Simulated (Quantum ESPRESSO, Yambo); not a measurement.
Ti2CO2 (MXene monolayer), treated twice.

The cell holds 5 atoms: 1 C, 2 Ti and 2 O. Cell: a = 3.029 Å, b = 3.029 Å, c = 18.000 Å, α = 90.0°, β = 90.0°, γ = 120.0°. Vacuum lies along c.

```
C Ti O
1.0
     3.02913    0.00000    0.00000
    -1.51457    2.62330    0.00000
     0.00000    0.00000   18.00000
C Ti O
1 2 2
Cartesian
  0.0000 0.0000 9.0000
  0.0000 1.7489 10.3068
  1.5146 0.8744 7.6932
  1.5146 0.8744 11.2105
  0.0000 1.7489 6.7895
```

The structure was relaxed with PBE. The runs that relaxed it are not among those shown.

The first (Yambo, G0W0 on PBE, norm-conserving files, 6×6×1 mesh, 108 bands, screening to 129.3 eV, Godby-Needs plasmon pole) moved the gap on the mesh from 0.34 eV to 0.96 eV.

Question: What gap does the second give (Yambo, G0W0 on PBE, norm-conserving files, 6×6×1 mesh, 210 bands, screening to 163.3 eV, Godby-Needs plasmon pole)?

1.00 eV, that is +0.04 eV from the first. More bands and a higher cutoff deepen the correlation part, unequally for the two edges.

In the G0W0 run levels were corrected at 2 k points alone, so a gap called «on the mesh» is the least over those, and an edge elsewhere would be missed.

Measured cost of this study's runs, whether or not they are used above (PBE, Ti2CO2, 5 atoms, cutoff 76 Ry), all on 4 MPI ranks of Arm Neoverse V1, shared host:

| program | run | k-mesh | bands | wall time |
| --- | --- | --- | --- | --- |
| Quantum ESPRESSO's pw.x | SCF | 12×12×1 | – | 41 s |
| Quantum ESPRESSO's pw.x | states at fixed density | 6×6×1 | 210 | 49 s |

Each time is that of one step. Some steps read the files of earlier runs, which need not all be listed here.

[Paths, hosts, dates, memory and timing lines, banners, echoed tables and standing remarks are left out of the program output.]

[Logs are printed without paths, hosts, clocks, repeated set-up lines and the standing remarks that a program may print on its own settings, such as how far it seeks lower states.]

[Runs of the session that timed out or met a known fault of the program may be left out.]

[Hosts, paths, dates, database ids (printed as entryN), source tags and the programs' standing remarks are cut or masked in the printed files.]

[This study's Quantum ESPRESSO runs used version 7.5.]
